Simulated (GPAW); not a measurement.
## Au chain with one bond drawn out by 1.4 Å: current against bias, fitted and tested on a withheld row

System: Au chain with one bond drawn out by 1.4 Å, 10 Au in the cell. Cell as run: a = 9.000, b = 9.000, c = 27.400 Å, angles 90.0, 90.0, 90.0°, 10 atoms.

Method: GPAW LCAO, PAW setups; Landauer transmission from Green's functions with principal layers (ASE), zero bias; GPAW LCAO, PAW setups; Landauer transmission from Green's functions with principal layers (ASE), zero bias (GPAW 26.7.0). Settings shared by all rows: DZP basis, PBE, grid spacing 0.2 Å, smearing width 0.1 eV, energies (-2, 2, 0.05) eV, broadening 0.0001 eV, 1×1×3 SCF mesh, 15 k-points along the leads, period 7.8 Å, temperature 77 K, stretch 1.4 Å. The geometry was built from estimated bond lengths and not relaxed, so the numbers describe this model structure. Spin-orbit coupling is left out, which matters for the heavy atoms here. The currents use the zero-bias T(E) throughout, which holds only while the bias is small against the distance to the nearest feature.

Current through one cell, from the zero-bias transmission. not self-consistent under bias; the bias window is split evenly.

Computed values, one withheld:

```csv
bias (V),current (μA)
0.1,2.78
0.2,5.55
0.5,13.85
1,?
1.5,38.72
2,49.10
```

**Question.** What current should the row at bias = 1 V hold? Fit a suitable law to the other rows.

**Law.** With a transmission fixed at zero bias and a window split evenly, the current is odd in the bias: the first term is the conductance and the next ones follow the change of the transmission across the window. In symbols, I = c1 V + c3 V³ + c5 V⁵, with current in μA.

**Fit.** Least squares on 5 rows gives c1 = 27.9309, c3 = -1.0637 and c5 = 0.054609.

```csv
bias (V),computed,fit,computed − fit
0.1,2.78,2.792,-0.012
0.2,5.55,5.578,-0.028
0.5,13.85,13.834,0.016
1.5,38.72,38.721,-0.001
2,49.10,49.100,0.000
```

In this fit the linear term is a conductance of 0.36 G₀ (G₀ = 77.48 μS).

**Prediction.** At bias = 1 V the law predicts 26.922 μA. The computed value is 27.22 μA, 0.298 above the prediction (1.1 % of it). The row lies between fitted rows, so this is an interpolation. The miss is 20 times the rms residual of the fit, 0.015.

Measured cost: 68 s on 2 threads of Intel Xeon Platinum 8259CL at 2.50GHz (Skylake/Cascade Lake), shared host (GPAW, transmission, PBE, LCAO, Au, 10 atoms, k-mesh 1×1×3, basis dzp, transverse mesh 1×1).

[Logs are printed without paths, hosts, clocks, repeated set-up lines and the standing remarks that a program may print on its own settings, such as how far it seeks lower states.]

[Hosts, paths, dates, database ids (printed as entryN), source tags and the programs' standing remarks are cut or masked in the printed files.]
